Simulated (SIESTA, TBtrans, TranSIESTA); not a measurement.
# Ga chain with one bond drawn out by 1.4 Å: electron transport, part 5 of 5

Wanted: T(E) and the current-voltage curve of Ga chain with one bond drawn out by 1.4 Å. The current runs along the third cell vector; the first and last atoms are layers of the leads.

SIESTA 5.4.2, TranSIESTA 5.4.2 and TBtrans 5.4.2; PBEsol, numerical atomic orbitals (DZP), PseudoDojo norm-conserving files converted to PSML; Green functions with half-infinite leads (the session's first sound run).

So far, transmission at the Fermi level: step 4 (transmission at zero bias) 0.707; step 8 (bias 0.5 V) 0.369; step 10 (bias 0.75 V) 0.369; step 12 (bias 1 V) 0.368; step 14 (bias 1.25 V) 0.367.

**16. Comparing the runs (continued)**

The runs together. The potential energy less that at 0 V by z:

```csv
z (Å),0.25 (eV),0.5 (eV),0.75 (eV),1 (eV),1.25 (eV),1.5 (eV)
0,0.125,0.250,0.375,0.500,0.625,0.750
1,0.124,0.248,0.372,0.497,0.621,0.746
2,0.122,0.246,0.370,0.494,0.617,0.742
3,0.121,0.244,0.367,0.491,0.614,0.738
4,0.121,0.243,0.366,0.490,0.612,0.737
5,0.121,0.244,0.367,0.491,0.614,0.739
6,0.124,0.248,0.372,0.496,0.619,0.743
7,0.127,0.253,0.379,0.505,0.629,0.746
8,0.122,0.248,0.376,0.502,0.626,0.757
9,0.117,0.245,0.377,0.507,0.634,0.750
10,0.129,0.264,0.403,0.541,0.677,0.778
11,0.125,0.255,0.392,0.532,0.671,0.823
12,0.108,0.216,0.334,0.456,0.578,0.657
13,0.0365,0.0692,0.113,0.161,0.212,0.214
14,-0.0648,-0.137,-0.198,-0.256,-0.312,-0.376
15,-0.124,-0.262,-0.390,-0.516,-0.640,-0.762
16,-0.132,-0.280,-0.422,-0.561,-0.699,-0.832
17,-0.124,-0.264,-0.404,-0.546,-0.689,-0.829
18,-0.115,-0.248,-0.385,-0.522,-0.660,-0.796
19,-0.119,-0.246,-0.375,-0.506,-0.638,-0.765
20,-0.123,-0.249,-0.374,-0.500,-0.626,-0.752
21,-0.121,-0.245,-0.369,-0.494,-0.619,-0.743
22,-0.120,-0.244,-0.369,-0.494,-0.619,-0.743
23,-0.121,-0.245,-0.369,-0.493,-0.618,-0.742
24,-0.122,-0.246,-0.370,-0.495,-0.620,-0.744
25,-0.123,-0.248,-0.373,-0.498,-0.623,-0.748
26,-0.125,-0.250,-0.375,-0.501,-0.626,-0.752
```

**17. Transmission and current under bias, bias 1.5 V**

This step: PBEsol, numerical atomic orbitals (DZP), PseudoDojo norm-conserving files converted to PSML; open system by non-equilibrium Green functions (TBtrans 5.4.2).

Contents of TBT.fdf:

```
TS.Voltage 1.5 eV
%block TBT.k
  1 0 0 0.0
  0 1 0 0.0
  0 0 1 0.0
%endblock TBT.k
%block TBT.Contour.line
  from -2.0125 eV to 2.0125 eV
  delta 0.025 eV
  method mid-rule
%endblock TBT.Contour.line
TBT.T.Bulk true
TBT.DOS.Gf true
TBT.T.Eig 3
TBT.Elecs.Eta 0.0001 eV
TBT.DOS.A true
TBT.Current.Orb true
%include DEV.fdf
```

On the command line:

```console
$ OMP_NUM_THREADS=1 mpirun -n 2 tbtrans TBT.fdf > main.tbt1.5.out
```

The program printed:

```text
[set-up: chosen lines alone; mixer, timer, moment and ruler lines and repeats of a warning are left out throughout]
                           *  WELCOME TO TBtrans  *
reinit: Reading from file TBT.fdf
reinit: System Label: DEV
tbt: Number of transport k-points = 1
tbt: Electronic temperature (reference)             =  300.0000 K
tbt: Voltage                                        =    1.5000 Volts
tbt:           >> Electrodes <<
tbt: >> Left
tbt:   Chemical shift                               =    0.750000 eV
tbt:   Electronic temperature                       =  300.000000 K
[...]
Overlap          :  S(52,124)|@R=2 =   0.00
 Right principal cell is extending out with 64 elements:
    Atom 1 connects with atom 3
    Orbital 16 connects with orbital 52
    Hamiltonian value: |H(16,214)|@R=-2 =  0.933E-12 eV
    Overlap          :  S(16,214)|@R=-2 =   0.00
Region (4): [A]-device
  [ 4 -- 7 ]
  [ 1 -- 3 ]
  [ 4 -- 6 ]
  [ 8 -- 10 ]
  [ 5 -- 7 ]
Region (3): [TRI] device region
tbt: [memory] sum of electrode and sparse: 839.883 kB
tbt: Estimated file size of DEV.TBT.nc: 2.656 MB
[...]
Currents (ensure entire Fermi function window):
Left -> Right, V [V] / I [A]:  1.50000     V / 0.241815E-04 A
Left -> Right, V [V] / P [W]:  1.50000     V / -.137376E-04 W
```

The job ended after 2.1 s (2 MPI ranks of Arm Neoverse V2, shared host; peak memory 0.2 GiB).

One spin; bias 1.5 V; set to 0 where a lead has no channel. The transmission by energy, zero at the mean Fermi level:

```csv
energy (eV),transmission
-2.000,0.210
-1.900,0.223
-1.800,0.234
-1.700,0.244
-1.600,0.253
-1.500,0.262
-1.400,0.272
-1.300,0.281
-1.200,0.291
-1.100,0.302
-1.000,0.314
-0.900,0.330
-0.800,0.352
-0.700,0
-0.600,0.267
-0.500,0.307
-0.400,0.325
-0.300,0.337
-0.200,0.347
-0.100,0.356
0.000,0.365
0.100,0.373
0.200,0.381
0.300,0.388
0.400,0.395
0.500,0.404
0.550,0.912
0.600,0.901
0.700,0.859
0.800,0.835
0.900,0.823
1.000,0.818
1.100,0.818
1.200,0.821
1.300,0.827
1.400,0.834
1.500,0.842
1.600,0.851
1.700,0.861
1.800,0.871
1.900,0.880
2.000,0.890
```

The current is 48.4 μA for both spins, so I/V is 0.416 G0. TBtrans prints one spin, half of that.

**18. Comparing the runs**

Results by setting:

| bias (V) | current (A, both spins) |
| --- | --- |
| 0.25 | 1.30e-5 |
| 0.5 | 2.07e-5 |
| 0.75 | 2.80e-5 |
| 1 | 3.54e-5 |
| 1.25 | 4.28e-5 |
| 1.5 | 4.84e-5 |

The runs together. The transmission by energy, zero at the mean Fermi level:

| energy (eV) | 0.25 | 0.5 | 0.75 | 1 | 1.25 | 1.5 |
| --- | --- | --- | --- | --- | --- | --- |
| -2.0000 | 0.228 | 0.230 | 0.231 | 0.00729 | 0.174 | 0.210 |
| -1.7500 | 0.257 | 0.00864 | 0.190 | 0.227 | 0.233 | 0.239 |
| -1.6750 | 0.264 | 0 | 0.227 | 0.238 | 0.241 | 0.246 |
| -1.5000 | 0.210 | 0.251 | 0.257 | 0.259 | 0.259 | 0.262 |
| -1.4250 | 0.250 | 0.265 | 0.267 | 0.267 | 0.267 | 0.269 |
| -1.3000 | 0 | 0.285 | 0.284 | 0.281 | 0.279 | 0.281 |
| -1.2500 | 0.206 | 0.0109 | 0.292 | 0.287 | 0.285 | 0.286 |
| -1.1750 | 0.248 | 0 | 0.302 | 0.297 | 0.293 | 0.294 |
| -1.0500 | 0.273 | 0.259 | 0 | 0.317 | 0.309 | 0.308 |
| -1.0000 | 0.280 | 0.272 | 0.224 | 0.0129 | 0.318 | 0.314 |
| -0.7500 | 0.306 | 0.305 | 0.301 | 0.291 | 0.237 | 0.0162 |
| -0.5000 | 0.329 | 0.329 | 0.327 | 0.325 | 0.319 | 0.307 |
| -0.2500 | 0.349 | 0.349 | 0.349 | 0.348 | 0.345 | 0.342 |
| 0.0000 | 0.719 | 0.369 | 0.369 | 0.368 | 0.367 | 0.365 |
| 0.2500 | 0.720 | 0.740 | 0.767 | 0.387 | 0.386 | 0.384 |
| 0.5000 | 0.719 | 0.729 | 0.748 | 0.780 | 0.831 | 0.404 |
| 0.7500 | 0.731 | 0.738 | 0.749 | 0.768 | 0.795 | 0.845 |
| 1.0000 | 0.753 | 0.757 | 0.765 | 0.777 | 0.794 | 0.818 |
| 1.2500 | 0.781 | 0.784 | 0.790 | 0.798 | 0.810 | 0.824 |
| 1.5000 | 0.813 | 0.815 | 0.819 | 0.825 | 0.833 | 0.842 |
| 1.7500 | 0.847 | 0.849 | 0.851 | 0.855 | 0.860 | 0.866 |
| 2.0000 | 0.881 | 0.882 | 0.883 | 0.885 | 0.887 | 0.890 |

**19. Current against voltage**

This step: PBEsol, numerical atomic orbitals (DZP), PseudoDojo norm-conserving files converted to PSML; open system by non-equilibrium Green functions (SIESTA post-processed).

The currents of all voltages are gathered, beside the estimate that a fixed zero-bias T(E) would give.

Current through one cell, both spins against bias:

```csv
bias (V),self-consistent (μA),from the zero-bias transmission (μA)
0.000,0,0
0.250,13.0,13.5
0.500,20.7,25.6
0.750,28.0,36.0
1.000,35.4,46.2
1.250,42.8,56.2
1.500,48.4,66.3
```

**20. Outcome**

* conductance, first run: 0.704 G₀
* current at 1.5 V, first run: 48.4 μA

**Reading.** The junction conducts 0.704 G0 at zero bias and carries 48.4 μA at 1.5 V. The junction passes 23 % of what the lead's channels allow. At 1.5 V the self-consistent current is 0.73 times what the zero-bias transmission gives. The geometry stands as built, unrelaxed. The leads are evenly spaced chains of single atoms, an idealisation: real ones can dimerise or buckle, and some carry moments.

[Logs are printed without paths, hosts, clocks, repeated set-up lines and the standing remarks that a program may print on its own settings, such as how far it seeks lower states.]

[Hosts, paths, dates, database ids (printed as entryN), source tags and the programs' standing remarks are cut or masked in the printed files.]

[The hand estimate by Mott's formula is printed only where it lies within 25 % of the full integral.]
